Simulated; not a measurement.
# Te2W monolayer (2H): optical mode 6 A2'' against strain, fitted and tested on a withheld row

System: Te2W monolayer (2H), 1 W and 2 Te in the cell. From the study “Te2W monolayer (2H): modes against uniaxial strain along a, the zigzag direction, with the width clamped”.

Method: DFT PBEsol, scalar-relativistic, plane waves, PAW; PAW set soft_1. Settings shared by all rows: cutoff 420 eV, 9×9×1 k-mesh. The width is clamped, so the contraction across the strain that a free sheet shows is left out. These are harmonic frequencies at zero temperature: anharmonic shifts, linewidths and thermal expansion are left out. Spin-orbit coupling is left out, which can matter for the heavy elements here. The starting cell was built on a prototype and not taken from a measurement. The PAW files were made for PBE; the program adapts parts of them to the functional of the run, but their partial waves stay those of PBE, an approximation that was not tested in this session. Only the zone centre was solved, so an instability at another wavevector cannot show here.

Optical modes are counted from below at rest and tracked from member to member by their patterns, and modes that stay within 0.3 cm⁻¹ of each other stand once; the cell is clamped and the atoms are relaxed.

Results; the value marked ? is withheld:

| strain (%) | optical mode 6 A2'' (cm⁻¹) |
| --- | --- |
| -3 | 249.26 |
| -2 | 248.70 |
| -1 | 248.05 |
| 0 | ? |
| 1 | 246.53 |
| 2 | 245.66 |
| 3 | 244.70 |
| 4 | 243.67 |
| 5 | 242.55 |

**Question.** Fit the rows given and predict the optical mode 6 A2'' at strain = 0 %.

**Law.** A mode that keeps its pattern shifts smoothly with strain, linearly at first; a cubic holds the slope and its change. In symbols, ω = c0 + c1 x + c2 x² + c3 x³, x in %, with optical mode 6 A2'' in cm⁻¹.

**Fit.** Least squares on 8 rows gives c0 = 247.331, c1 = -0.75902, c2 = -0.038812 and c3 = -1.1575e-4.

| strain (%) | computed | fit | computed − fit |
| --- | --- | --- | --- |
| -3 | 249.26 | 249.262 | -0.002 |
| -2 | 248.70 | 248.695 | 0.005 |
| -1 | 248.05 | 248.051 | -0.001 |
| 1 | 246.53 | 246.533 | -0.003 |
| 2 | 245.66 | 245.657 | 0.003 |
| 3 | 244.70 | 244.702 | -0.002 |
| 4 | 243.67 | 243.667 | 0.003 |
| 5 | 242.55 | 242.551 | -0.001 |

At zero strain the mode shifts by -0.759 cm⁻¹, or -0.307 %, for each percent of strain.

**Prediction.** At strain = 0 % the law predicts 247.331 cm⁻¹. The computed value is 247.33 cm⁻¹, within one unit of its last digit of the prediction. The row lies between fitted rows, so this is an interpolation. The miss is of the size of the rounding of the printed values.

Measured cost of this study's runs, whether or not they are used above (PBEsol, Te2W, 3 atoms, k-mesh 9×9×1, cutoff 420 eV), all on 4 threads of Arm Neoverse V2, shared host:

| run | runs | wall time |
| --- | --- | --- |
| cell relaxation | 2 | 15 to 23 s each |
| DFPT phonons | 9 | 44 to 68 s each |
| relaxation of atoms | 8 | 23 to 29 s each |

[Hosts, paths, dates, database ids (printed as entryN), source tags and the programs' standing remarks are cut or masked in the printed files.]
